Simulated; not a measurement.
# Photoemission of amorphous ZnInGaO4

How wide do site differences make the core lines of amorphous ZnInGaO4? Spin–orbit coupling is left out of the bands throughout.

Method: DFT, PBEsol, plane-wave PAW, scalar-relativistic; PAW set soft_1.

### 1. Set-up

The cell holds 42 atoms: 6 In, 6 Ga, 6 Zn and 24 O. Cell: a = 8.140 Å, b = 8.140 Å, c = 8.140 Å, α = 90.0°, β = 90.0°, γ = 90.0°. How the cell was made: glass; density 5.8 g/cm³; hottest run set to 3000 K; random start, relaxed, three short dynamics runs, relaxed.

### 2. Relaxing the atoms

Random starting positions are first pushed apart, with loose settings.

Input file input.yaml:

```yaml
crystal:
  lattice:
    - [8.1395259791, 0.0, 0.0]
    - [0.0, 8.1395259791, 0.0]
    - [0.0, 0.0, 8.1395259791]
  atoms:
    - { symbol: In, position: [0.9560017096, 0.2076818101, 0.8284448853] }
    - { symbol: In, position: [0.1492821231, 0.5128046164, 0.135919604] }
    - { symbol: In, position: [0.6890364798, 0.8417477243, 0.4255089974] }
    - { symbol: In, position: [0.5757605479, 0.7533018647, 0.827103937] }
    - { symbol: In, position: [0.1393513939, 0.9065287561, 0.2261144337] }
    - { symbol: In, position: [0.5178342136, 0.3224745588, 0.2824335172] }
    - { symbol: Ga, position: [0.6058649958, 0.3337644567, 0.6786487735] }
    - { symbol: Ga, position: [0.1367891495, 0.2489209376, 0.3828246666] }
    - { symbol: Ga, position: [0.4378643577, 0.5742175899, 0.3732692235] }
    - { symbol: Ga, position: [0.767241017, 0.9871242719, 0.8080010793] }
    - { symbol: Ga, position: [0.2775245595, 0.4575589324, 0.6748456217] }
    - { symbol: Ga, position: [0.7905134973, 0.5316016892, 0.0130374321] }
    - { symbol: Zn, position: [0.8096859409, 0.382161876, 0.3569255729] }
    - { symbol: Zn, position: [0.1108531185, 0.8301568948, 0.88845748] }
    - { symbol: Zn, position: [0.3964155882, 0.2980705763, 0.9640078843] }
    - { symbol: Zn, position: [0.3664902956, 0.9446230001, 0.5810496196] }
    - { symbol: Zn, position: [0.735725802, 0.0867373865, 0.2260827937] }
    - { symbol: Zn, position: [0.4329125558, 0.6445973347, 0.065211145] }
    - { symbol: O, position: [0.1570122239, 0.613888361, 0.5311695454] }
    - { symbol: O, position: [0.451387067, 0.4509789664, 0.5418806451] }
    - { symbol: O, position: [0.0064930463, 0.9277400835, 0.6994369133] }
    - { symbol: O, position: [0.4957281426, 0.0806923065, 0.505889663] }
    - { symbol: O, position: [0.6970404891, 0.6410620897, 0.3146614661] }
    - { symbol: O, position: [0.9066338262, 0.4997999059, 0.5105866562] }
    - { symbol: O, position: [0.3654784888, 0.034091828, 0.7888889294] }
    - { symbol: O, position: [0.9294842132, 0.3625975985, 0.0927479838] }
    - { symbol: O, position: [0.633698157, 0.3854540671, 0.9775534041] }
    - { symbol: O, position: [0.7072193134, 0.0388478481, 0.5686698221] }
    - { symbol: O, position: [0.0232905975, 0.4701380646, 0.8987566137] }
    - { symbol: O, position: [0.9499427765, 0.8097076412, 0.0051110434] }
    - { symbol: O, position: [0.4719199087, 0.9781689319, 0.3366435989] }
    - { symbol: O, position: [0.0125998555, 0.6277046996, 0.3529767378] }
    - { symbol: O, position: [0.565936858, 0.841267768, 0.2190786738] }
    - { symbol: O, position: [0.3779869972, 0.7487722798, 0.4786870756] }
    - { symbol: O, position: [0.9846607625, 0.0066195805, 0.491143658] }
    - { symbol: O, position: [0.3912201132, 0.2644962682, 0.7158608866] }
    - { symbol: O, position: [0.876020096, 0.5388648622, 0.8185212626] }
    - { symbol: O, position: [0.3514346876, 0.5991463223, 0.8460471766] }
    - { symbol: O, position: [0.9281934014, 0.2382138902, 0.45272349] }
    - { symbol: O, position: [0.6940029954, 0.6880490198, 0.104496417] }
    - { symbol: O, position: [0.1433765584, 0.7817374685, 0.416839705] }
    - { symbol: O, position: [0.4473129577, 0.9426901971, 0.126497177] }
kpoints:
  mp_grid: { grid: [1, 1, 1] }
scf:
  occupations: { method: fermi_dirac, width: 0.1 }
  n_extra_bands: 27
hamiltonian:
  xc: pbesol
  pseudopotentials: { kind: paw, paw: { folder: soft_1 }, xc_functional: pbe }
output:
  forces: true
basis:
  ecutwfc: 320
relax:
  f_tol: 0.2
  max_steps: 25
```

On the command line:

```
dft run input.yaml --threads 8 --pin off --max-ram 23552MiB --backend cpu --events-out ev --progress --plain --runs-dir out
```

Numbers of over 12 decimals in the logs are rounded to 6 here.

Log:

```text
Warning: basis.ecutwfc = 320 eV is below the records' recommended 420 eV, and the density's cutoff is lower with it unless basis.ecutrho_ratio is high enough to keep the records' density cutoff: compare with a run at a higher cutoff
scf.n_extra_bands = 27 over 186 filled bands (N_el = 372.0): the run solves 213 bands
Engine: dft, aarch64-unknown-linux-gnu
Pseudopotentials: kind: paw
Pseudopotential: In, paw, valence charge 13, recommended cutoff 420 eV (normal), soft_1/In.paw
Pseudopotential: Ga, paw, valence charge 13, recommended cutoff 420 eV (normal), soft_1/Ga.paw
Pseudopotential: Zn, paw, valence charge 12, recommended cutoff 420 eV (normal), soft_1/Zn.paw
Pseudopotential: O, paw, valence charge 6, recommended cutoff 420 eV (normal), soft_1/O.paw
Functional definition: PBEsol
  exchange = pbesol_x
  correlation = pbesol_c
Crystal: 42 atoms, lattice volume = 539.259 Å³
Basis set: ecut = 320 eV, 6979 PW (Γ), exchange–correlation on 96×96×96 points (8 copies of the dense FFT grid, shifted against one another)
Bands: 213, of which v1, the nominal top of the filled ones, is band 186 counted from 1 (185 counted from 0)
Symmetry: 1 space group operations
Space group: P1 (ITA 1), of the structure as read, at distance tolerance 8.1e-5 Å
k-points: 1
Non-local potential: In, projectors of the file, l = 0: 2, l = 1: 2, l = 2: 2, l = 3: 1
Non-local potential: Ga, projectors of the file, l = 0: 2, l = 1: 2, l = 2: 3, l = 3: 1
Non-local potential: Zn, projectors of the file, l = 0: 2, l = 1: 2, l = 2: 3, l = 3: 1
Non-local potential: O, projectors of the file, l = 0: 2, l = 1: 2, l = 2: 1
PAW form: soft (Blöchl's): semilocal exchange-correlation on the pseudo side does not see the compensation charge
PAW frozen core: In, regenerated for the run's functional, and the local potential with it (the file was generated under x = pbe(κ = 0.804, μ = 0.219515), c = pbe(β = 0.066725))
PAW frozen core: Ga, regenerated for the run's functional, and the local potential with it (the file was generated under x = pbe(κ = 0.804, μ = 0.219515), c = pbe(β = 0.066725))
PAW frozen core: Zn, regenerated for the run's functional, and the local potential with it (the file was generated under x = pbe(κ = 0.804, μ = 0.219515), c = pbe(β = 0.066725))
PAW frozen core: O, regenerated for the run's functional, and the local potential with it (the file was generated under x = pbe(κ = 0.804, μ = 0.219515), c = pbe(β = 0.066725))
PAW one-centre angular grid: In, 590 points (default); XC on 64 Gauss nodes
PAW one-centre angular grid: Ga, 590 points (default); XC on 64 Gauss nodes
PAW one-centre angular grid: Zn, 590 points (default); XC on 64 Gauss nodes
PAW one-centre angular grid: O, 110 points (default); XC on 64 Gauss nodes
[...]
relax step   5: F+E_penalty+E_count = -88709.47987483 eV  Δ(F+E_penalty+E_count) = -3.923e0 eV  max|allowed force component| = 2.225e0 eV/Å  Δτ_max = 0.2000 Å  (11 SCF iters, dr2 threshold 1.00e-4 eV, accepted)
relax step  10: F+E_penalty+E_count = -88723.58279302 eV  Δ(F+E_penalty+E_count) = -2.693e0 eV  max|allowed force component| = 1.114e0 eV/Å  Δτ_max = 0.1949 Å  (11 SCF iters, dr2 threshold 1.00e-4 eV, accepted)
relax step  15: F+E_penalty+E_count = -88730.65358552 eV  Δ(F+E_penalty+E_count) = -1.002e0 eV  max|allowed force component| = 6.049e-1 eV/Å  Δτ_max = 0.1947 Å  (7 SCF iters, dr2 threshold 1.00e-4 eV, accepted)
relax step  20: F+E_penalty+E_count = -88733.51828502 eV  Δ(F+E_penalty+E_count) = -3.877e-1 eV  max|allowed force component| = 1.406e0 eV/Å  Δτ_max = 0.1955 Å  (8 SCF iters, dr2 threshold 1.00e-4 eV, accepted)
relax step  25: F+E_penalty+E_count = -88737.46257842 eV  Δ(F+E_penalty+E_count) = -5.517e-1 eV  max|allowed force component| = 8.301e-1 eV/Å  Δτ_max = 0.1901 Å  (12 SCF iters, accepted)
Step failed. What follows is not a result of the run: it is the report of the last solve that finished, which converged after 12 SCF iterations.
Free energy (F): -88737.462578 eV
Harris-Foulkes:  -88737.462578 eV  (|F-HF|=1.19e-8)
Internal energy: -88737.457611 eV  (E = F + TS)
E sigma→0 (E₀):  -88737.460095 eV
Entropy (-TS):   -0.004967 eV (-0.118 meV/atom)
Fermi energy:    8.919015 eV
--- Per-component energies (eV) ---
  E_band       = -456.141710
  E_kinetic    = 6944.827096
  E_local      = -37264.995470  (includes V_loc(G=0)·N_el)
  E_nonlocal   = 7635.489084
  E_hartree    = 16665.575974
  E_xc         = -3385.343922
  E_vxc        = -3355.022060  (∫ρ·V_xc dr)
  E_paw        = -51511.727880  (= ΣΔE_a)
  E_vpaw       = -7747.688247  (= ΣTr[D̂ρ^β])
  E_aug_tail   = 0.085512  (compensation charges beyond the density's cutoff)
  E_ewald      = -27833.592346
  E_core_change = 12.224341  (= ΣΔE_core)
  E_smearing   = -0.004967  (= −TS)
  E_closure    = 0.000000  (closes the sum)
  Σ components = -88737.462578   (vs F -88737.462578, Δ=0.00e0)
--- Forces (eV/Å), atoms counted from 1 ---
  atom   1  In    -0.33728100    -0.49771261    -0.20316677
  atom   2  In     0.05568590     0.19565093     0.12449945
  atom   3  In     0.34887972     0.20111053    -0.14414979
  atom   4  In    -0.07234481     0.12196649     0.13471286
  atom   5  In     0.15968716    -0.13434496     0.08846285
  atom   6  In    -0.07499457     0.21083669    -0.05144703
  atom   7  Ga    -0.57194313     0.10524152    -0.12224462
  atom   8  Ga     0.32711929     0.11568351    -0.26627472
[...]
atom  39  O     -0.10086008    -0.05505426     0.08860942
  atom  40  O     -0.09041907    -0.00625574    -0.07614504
  atom  41  O     -0.26209999    -0.02083676     0.04049665
  atom  42  O      0.01729034    -0.61201978     0.39266921
  max |Σ_I F_I| component: 3.01e-4 eV/Å
End of that report.
Error: geometry relaxation did not converge after 25 steps: max|allowed force component| = 8.30e-1 eV/Å (threshold 2.0e-1). Raise `relax.max_steps` over both its present limit and 25, loosen `relax.f_tol`, or start from a geometry closer to equilibrium. Where this run's directory can be resumed (`checkpoint.write`), a resume goes on for up to `relax.max_steps` more
```

Run time: 47 s. Hardware: 8 threads of Arm Neoverse V1, shared host; peak memory 0.69 GiB.

No converged result was reached; the numbers in the log don't describe the system.

The program's message: “Error: geometry relaxation did not converge after 25 steps: max|allowed force component| = 8.30e-1 eV/Å (threshold 2.0e-1). Raise `relax.max_steps` over both its present limit and 25, loosen `relax.f_ …”

(Continued in part 2 of 8.)

[Logs are printed without paths, hosts, clocks, repeated set-up lines and the standing remarks that a program may print on its own settings, such as how far it seeks lower states.]

[Hosts, paths, dates, database ids (printed as entryN), source tags and the programs' standing remarks are cut or masked in the printed files.]

[Maps of the electrostatic potential energy from the program leave out the sawtooth potential of an applied field or a dipole correction, so their vacuum need not be flat; work functions include it.]
